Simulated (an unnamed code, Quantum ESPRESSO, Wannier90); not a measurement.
# straight Pt chain, spacing 2.40 Å: Wannier functions and conductance, part 4 of 6

Aim: a Wannier model and the conductance steps that follow from it, for this wire: straight Pt chain, spacing 2.40 Å.

Quantum ESPRESSO 7.5 and Wannier90 3.1.0; plane-wave DFT, PBE, GBRV ultrasoft pseudopotentials; cross-check by the unnamed code with PAW datasets.

So far. Step 2 (Ground state): The run needed 11 iterations to bring the estimated error under 1e-07 Ry. Step 6 (Localisation, bands and conductance, with dis_win_max − …): The outer window must hold at least num_wann states at every k: widen it, with enough bands computed to fill it.

### 9. Localisation, bands and conductance

Level of this step: maximally localised Wannier functions and ballistic conductance; plane-wave DFT, PBE, GBRV ultrasoft pseudopotentials (Wannier90).

After disentangling and localising, transport_mode = bulk builds principal layers from hoppings within dist_cutoff and counts open channels.

wan.win reads:

```
num_wann = 9
num_bands = 37
num_iter = 200
num_print_cycles = 20
conv_tol = 1e-8
conv_window = 5
guiding_centres = true
dis_num_iter = 1500
dis_conv_tol = 1e-8
dis_win_min = -14.4027
dis_win_max = 16.5973
dis_froz_max = -1.9027
search_shells = 120
fermi_energy = -3.4027

transport = true
transport_mode = bulk
one_dim_axis = z
dist_cutoff = 19.1
dist_cutoff_mode = one_dim
tran_win_min = -4.0
tran_win_max = 2.0
tran_energy_step = 0.02

bands_plot = true
bands_num_points = 96
begin kpoint_path
G 0.0 0.0 0.0 Z 0.0 0.0 0.5
end kpoint_path

begin projections
Pt:s;p;d
end projections

begin unit_cell_cart
ang
  8.0000000000 0.0000000000 0.0000000000
  0.0000000000 8.0000000000 0.0000000000
  0.0000000000 0.0000000000 2.4000000000
end unit_cell_cart

begin atoms_frac
  Pt 0.0000000000 0.0000000000 0.0000000000
end atoms_frac

mp_grid = 1 1 16
begin kpoints
  0.0 0.0 0.0000000000
  0.0 0.0 0.0625000000
  0.0 0.0 0.1250000000
  0.0 0.0 0.1875000000
  0.0 0.0 0.2500000000
  0.0 0.0 0.3125000000
  0.0 0.0 0.3750000000
  0.0 0.0 0.4375000000
  0.0 0.0 0.5000000000
  0.0 0.0 0.5625000000
  0.0 0.0 0.6250000000
  0.0 0.0 0.6875000000
  0.0 0.0 0.7500000000
  0.0 0.0 0.8125000000
  0.0 0.0 0.8750000000
  0.0 0.0 0.9375000000
end kpoints
```

Launch:

```
$ OMP_NUM_THREADS=1 wannier90.x wan > wan.run.log
```

Log:

```text
[banner, memory and clock lines left out]
+---------------------------------------------------+
             |                                                   |
             |                   WANNIER90                       |
             |                                                   |
             +---------------------------------------------------+
             |                                                   |
             |        Welcome to the Maximally-Localized         |
             |        Generalized Wannier Functions code         |
             |                             |
             |                                                   |
             |                                                   |
             |  Wannier90 Developer Group:                       |
             |    Giovanni Pizzi    (EPFL)                       |
             |    Valerio Vitale    (Cambridge)                  |
             |    David Vanderbilt  (Rutgers University)         |
             |    Nicola Marzari    (EPFL)                       |
             |    Ivo Souza         (Universidad del Pais Vasco) |
             |    Arash A. Mostofi  (Imperial College London)    |
             |    Jonathan R. Yates (University of Oxford)       |
             |                                                   |
             |  For the full list of Wannier90 3.x authors,      |
             |  please check the code documentation and the      |
             |  README on the GitHub page of the code            |
             |                                                   |
             |                                                   |
             |                                                   |
             |  [ref] "Wannier90 as a community code:            |
             |        new features and applications",            |
             |        165902 (2020).                             |
             |            |
             |                                                   |
             |  in any publications arising from the use of      |
             |                                                   |
             |  [ref] "Maximally Localized Generalised Wannier   |
             |         Functions for Composite Energy Bands"     |
             |         N. Marzari and D. Vanderbilt              |
             |         Phys. Rev. B 56 12847 (1997)              |
             |                                                   |
             |  [ref] "Maximally Localized Wannier Functions     |
             |         for Entangled Energy Bands"               |
             |         I. Souza, N. Marzari and D. Vanderbilt    |
             |         Phys. Rev. B 65 035109 (2001)             |
             |                                                   |
             |                                                   |
             | Copyright (c) 1996-2020                           |
             |        The Wannier90 Developer Group and          |
             |        individual contributors                    |
             |                                                   |
             |      Release: 3.1.0        5th March    2020      |
             |                                                   |
             | This program is free software; you can            |
             | redistribute it and/or modify it under the terms  |
             | of the GNU General Public License as published by |
             | the Free Software Foundation; either version 2 of |
             | the License, or (at your option) any later version|
             |                                                   |
             | This program is distributed in the hope that it   |
             | will be useful, but WITHOUT ANY WARRANTY; without |
             | even the implied warranty of MERCHANTABILITY or   |
             | FITNESS FOR A PARTICULAR PURPOSE. See the GNU     |
             | General Public License for more details.          |
             |                                                   |
             | You should have received a copy of the GNU General|
             | Public License along with this program; if not,   |
             | write to the Free Software Foundation, Inc.,      |
             | 675 Mass Ave, Cambridge, MA 02139, USA.           |
             |                                                   |
             +---------------------------------------------------+
             +---------------------------------------------------+

 ******************************************************************************
 * -> Using CODATA 2006 constant values                                       *
 *    (                      *
 * -> Using Bohr value from CODATA                                            *
 ******************************************************************************

 Running in serial (with parallel executable)

                                    ------
                                    SYSTEM
                                    ------

                              Lattice Vectors (Ang)
                    a_1     8.000000   0.000000   0.000000
                    a_2     0.000000   8.000000   0.000000
                    a_3     0.000000   0.000000   2.400000

                   Unit Cell Volume:     153.60000  (Ang^3)

                        Reciprocal-Space Vectors (Ang^-1)
                    b_1     0.785398   0.000000   0.000000
                    b_2     0.000000   0.785398   0.000000
                    b_3     0.000000   0.000000   2.617994

 *----------------------------------------------------------------------------*
 |   Site       Fractional Coordinate          Cartesian Coordinate (Ang)     |
 +----------------------------------------------------------------------------+
 | Pt   1   0.00000   0.00000   0.00000   |    0.00000   0.00000   0.00000    |
 *----------------------------------------------------------------------------*
                                ------------
                                K-POINT GRID
                                ------------

             Grid size =  1 x  1 x 16      Total points =   16

 *---------------------------------- MAIN ------------------------------------*
 |  Number of Wannier Functions               :                 9             |
 |  Number of Objective Wannier Functions     :                 9             |
 |  Number of input Bloch states              :                37             |
 |  Output verbosity (1=low, 5=high)          :                 1             |
[...]
Sum of centres and spreads (  0.045367,  1.376324,  3.599605 )    12.12465572

     40    -0.685E-02     0.2457151056       12.1246557167       4.55  <-- CONV
        O_D=      0.0977736 O_OD=      2.4568326 O_TOT=     12.1246557 <-- SPRD
 Delta: O_D=  0.1335404E-02 O_OD= -0.8183123E-02 O_TOT= -0.6847719E-02 <-- DLTA
 Cycle:     60
[...]
Sum of centres and spreads (  0.060822,  1.379687,  3.600277 )    11.92862795

     60    -0.567E-02     0.2442488569       11.9286279486       4.57  <-- CONV
        O_D=      0.0967960 O_OD=      2.2617824 O_TOT=     11.9286279 <-- SPRD
 Delta: O_D=  0.4076634E-03 O_OD= -0.6077659E-02 O_TOT= -0.5669996E-02 <-- DLTA
 Cycle:     80
[...]
Sum of centres and spreads (  0.102927,  1.386646,  3.599845 )    11.85479171

     80    -0.272E-02     0.1689800469       11.8547917069       4.59  <-- CONV
        O_D=      0.0963330 O_OD=      2.1884092 O_TOT=     11.8547917 <-- SPRD
 Delta: O_D= -0.2445088E-03 O_OD= -0.2479600E-02 O_TOT= -0.2724108E-02 <-- DLTA
 Cycle:    100
[...]
Sum of centres and spreads (  0.133146,  1.390899,  3.599825 )    11.80882992

    100    -0.217E-02     0.1404012059       11.8088299151       4.62  <-- CONV
        O_D=      0.0951471 O_OD=      2.1436332 O_TOT=     11.8088299 <-- SPRD
 Delta: O_D=  0.7997163E-03 O_OD= -0.2973104E-02 O_TOT= -0.2173387E-02 <-- DLTA

 Writing checkpoint file wan.chk... done

 Cycle:    120
[...]
Sum of centres and spreads (  0.161273,  1.392373,  3.599991 )    11.76114647

    120    -0.171E-02     0.1353798203       11.7611464707       4.64  <-- CONV
        O_D=      0.0931022 O_OD=      2.0979947 O_TOT=     11.7611465 <-- SPRD
 Delta: O_D=  0.1246740E-03 O_OD= -0.1830921E-02 O_TOT= -0.1706247E-02 <-- DLTA
 Cycle:    140
[...]
Sum of centres and spreads (  0.179141,  1.396654,  3.599904 )    11.72775006

    140    -0.140E-02     0.1180544779       11.7277500606       4.67  <-- CONV
        O_D=      0.0938281 O_OD=      2.0638724 O_TOT=     11.7277501 <-- SPRD
 Delta: O_D= -0.1867002E-03 O_OD= -0.1213937E-02 O_TOT= -0.1400637E-02 <-- DLTA
 Cycle:    160
[...]
Sum of centres and spreads (  0.189739,  1.397457,  3.599905 )    11.71145061

    160    -0.528E-03     0.0708452079       11.7114506105       4.69  <-- CONV
        O_D=      0.0934313 O_OD=      2.0479698 O_TOT=     11.7114506 <-- SPRD
 Delta: O_D=  0.2866270E-03 O_OD= -0.8149881E-03 O_TOT= -0.5283611E-03 <-- DLTA
 Cycle:    180
[...]
Sum of centres and spreads (  0.195485,  1.396894,  3.599923 )    11.70451335

    180    -0.161E-03     0.0421197612       11.7045133510       4.72  <-- CONV
        O_D=      0.0927678 O_OD=      2.0416961 O_TOT=     11.7045134 <-- SPRD
 Delta: O_D= -0.1485536E-05 O_OD= -0.1592083E-03 O_TOT= -0.1606939E-03 <-- DLTA
 Cycle:    200
[...]
Sum of centres and spreads (  0.198105,  1.397617,  3.599914 )    11.70180588

    200    -0.967E-04     0.0309017584       11.7018058774       4.74  <-- CONV
        O_D=      0.0930126 O_OD=      2.0387438 O_TOT=     11.7018059 <-- SPRD
 Delta: O_D= -0.7172589E-04 O_OD= -0.2496977E-04 O_TOT= -0.9669567E-04 <-- DLTA

 Writing checkpoint file wan.chk... done

 Final State
[...]
WF centre and spread    2  (  0.279596,  2.038993,  4.799881 )     2.07282833
  WF centre and spread    3  ( -0.839298, -0.044217, -0.000062 )     1.41599885
  WF centre and spread    4  (  0.019052, -1.068260, -0.000365 )     1.56380708
  WF centre and spread    5  (  0.028669,  0.162297, -0.003523 )     1.01158766
  WF centre and spread    6  ( -0.013660,  0.000557,  0.000352 )     0.84139960
  WF centre and spread    7  (  0.002282, -0.053829,  0.004074 )     0.88271239
  WF centre and spread    8  (  0.710633, -0.052346, -0.000305 )     1.33360737
  WF centre and spread    9  ( -0.060752,  0.065515, -0.000042 )     0.88544089
  Sum of centres and spreads (  0.198105,  1.397617,  3.599914 )    11.70180588

         Spreads (Ang^2)       Omega I      =     9.570049531
        ================       Omega D      =     0.093012563
                               Omega OD     =     2.038743784
    Final Spread (Ang^2)       Omega Total  =    11.701805877

 Writing checkpoint file wan.chk... done

 *---------------------------------------------------------------------------*
 |                               PLOTTING                                    |
 *---------------------------------------------------------------------------*

 Translated centres
    translation centre in fractional coordinate:  0.000000  0.000000  0.000000
  WF centre     1  (  0.071585,  0.348908,  1.199904 )
  WF centre     2  (  0.279596,  2.038993, -0.000119 )
  WF centre     3  ( -0.839298, -0.044217, -0.000062 )
  WF centre     4  (  0.019052, -1.068260, -0.000365 )
  WF centre     5  (  0.028669,  0.162297, -0.003523 )
  WF centre     6  ( -0.013660,  0.000557,  0.000352 )
  WF centre     7  (  0.002282, -0.053829,  0.004074 )
  WF centre     8  (  0.710633, -0.052346, -0.000305 )
  WF centre     9  ( -0.060752,  0.065515, -0.000042 )

 Calculating interpolated band-structure

 *---------------------------------------------------------------------------*
 |                              TRANSPORT                                    |
 *---------------------------------------------------------------------------*

 Calculation of Quantum Conductance and DoS: bulk mode

 Maximum imaginary part of the real-space Hamiltonian:     0.012975

     Maximum real part of the real-space Hamiltonian at each lattice point
            Lattice point R           Max |H_ij(R)|
                  -9                     0.000000
                  -8                     0.001647
                  -7                     0.002293
                  -6                     0.001909
                  -5                     0.004588
                  -4                     0.009938
                  -3                     0.118209
                  -2                     0.530344
                  -1                     2.346892
                   0                     4.946452
                   1                     2.346892
                   2                     0.530344
                   3                     0.118209
                   4                     0.009938
                   5                     0.004588
                   6                     0.001909
                   7                     0.002293
                   8                     0.001647
                   9                     0.000000

 Number of unit cells inside the principal layer:     8
 Number of Wannier Functions inside the principal layer:    72

 Calculating quantum conductance and density of states... done

 All done: wannier90 exiting
[key lines of the parts left out:]
|  Fermi energy (eV)                         :            -3.403             |
```

Numbers from this step:

```
lead channels at the Fermi level, one spin                                        : 4.000
total spread                                                                      : 11.70 Å²
gauge-invariant spread                                                            : 9.570 Å²
largest misfit to plane-wave levels between mesh points, inside the frozen window : 0.05244 eV
```

Per spin. The quantum conductance of the perfect wire, open channels by energy, zero at the Fermi level:

| energy (eV) | quantum conductance of the perfect wire, open channels |
| --- | --- |
| -4.0000 | 1 |
| -3.7600 | 3.00 |
| -3.5000 | 3 |
| -3.2600 | 3 |
| -3.0000 | 3 |
| -2.7600 | 3 |
| -2.5000 | 3 |
| -2.2600 | 3 |
| -2.0000 | 3 |
| -1.7600 | 3 |
| -1.5000 | 4 |
| -1.2600 | 6 |
| -1.0200 | 6 |
| -0.7600 | 6 |
| -0.5000 | 6.00 |
| -0.2600 | 4 |
| 0.0000 | 4 |
| 0.2400 | 4 |
| 0.5000 | 3 |
| 0.7400 | 1.23 |
| 1.0000 | 1 |
| 1.2400 | 1 |
| 1.5000 | 1 |
| 1.7400 | 1 |
| 2.0000 | 1 |

Wannier functions:

| no. | x (Å) | y (Å) | z (Å) | spread (Å²) |
| --- | --- | --- | --- | --- |
| 1 | 0.07158 | 0.3489 | -1.2 | 1.694 |
| 2 | 0.2796 | 2.039 | 4.8 | 2.073 |
| 3 | -0.8393 | -0.04422 | -6.20e-5 | 1.416 |
| 4 | 0.01905 | -1.068 | -3.65e-4 | 1.564 |
| 5 | 0.02867 | 0.1623 | -0.003523 | 1.012 |
| 6 | -0.01366 | 5.57e-4 | 3.52e-4 | 0.8414 |
| 7 | 0.002282 | -0.05383 | 0.004074 | 0.8827 |
| 8 | 0.7106 | -0.05235 | -3.05e-4 | 1.334 |
| 9 | -0.06075 | 0.06552 | -4.20e-5 | 0.8854 |

Electronic bands along the path, in eV, zero at the Fermi level; # counts the bands kept:

| point | #2 | #3 | #4 | #5 | #6 | #7 | #8 | #9 |
| --- | --- | --- | --- | --- | --- | --- | --- | --- |
| Γ | -1.60 | -1.46 | -1.46 | 0.74 | 0.74 | 4.13 | 4.65 | 9.89 |
| halfway | -2.11 | -2.11 | -0.98 | -0.98 | -0.49 | 7.06 | 7.82 | 11.98 |
| Z | -3.84 | -0.45 | -0.44 | 0.28 | 5.88 | 9.72 | 10.46 | 10.69 |

The electronic bands as a text plot (rows in eV, shown from -6.5 to 8.0 only):

```
    7.7 |                         **** ****
    7.1 |                     ****  ***
    6.5 |                 **** *****
    5.9 |            ***** ****                               ***
    5.3 |       ***** *****                                 **
    4.7 |*************                                    **
    4.1 |******                                         **
    3.5 |                                             **
    2.9 |                                           **
    2.3 |                                          *
    1.6 |                                       ***
    1.0 |                                     **
    0.4 |**********                        ***            *******
   -0.2 |          *****             ******      ********* ******
   -0.8 |               ***********************************
   -1.4 |************************         ***
   -2.0 |                        ***** ***
   -2.6 |                            ********
   -3.2 |                         ***        ********
   -3.8 |                      ***                   ************
   -4.4 |                   ***
   -5.0 |               ****
   -5.6 |           ****
   -6.2 |***********
         Γ                                                      Z
```

Bands and channels are those of the Wannier model: bands that were not projected, and all outside the frozen window, are missing or only approximate.

Disentanglement stopped at its cap on iterations, so these spreads are not final.

At least 1 of the functions sits far from every atom, off the bonds: the outer window has let in states of the vacuum, so the basis is not the atomic one that was projected.

### 10. Neighbour list from wannier90 -pp, with dist_cutoff = 2.88

How much does a setting matter? One run is repeated with a change.

wan_w.win, as its differences from the input of step 9:

```diff
@@ -18,3 +18,3 @@
 one_dim_axis = z
-dist_cutoff = 19.1
+dist_cutoff = 2.88
 dist_cutoff_mode = one_dim
```

Launch:

```
$ OMP_NUM_THREADS=1 wannier90.x -pp wan_w > wan_w.pp.log
```

### 11. Overlaps and projections

The follow-up step for that run.

wan_w.p2w.in reads:

```
&inputpp
  prefix = 'nscf'
  outdir = './out'
  seedname = 'wan_w'
  write_mmn = .true.
  write_amn = .true.
  write_unk = .false.
/
```

Launch:

```
$ OMP_NUM_THREADS=1 mpirun -n 4 pw2wannier90.x -in wan_w.p2w.in > wan_w.p2w.out
```

(Continued in part 5 of 6.)

[Logs are printed without paths, hosts, clocks, repeated set-up lines and the standing remarks that a program may print on its own settings, such as how far it seeks lower states.]

[Hosts, paths, dates, database ids (printed as entryN), source tags and the programs' standing remarks are cut or masked in the printed files.]

[Maps of the electrostatic potential energy from the unnamed code leave out the sawtooth potential of an applied field or a dipole correction, so their vacuum need not be flat; planar profiles and work functions include it.]
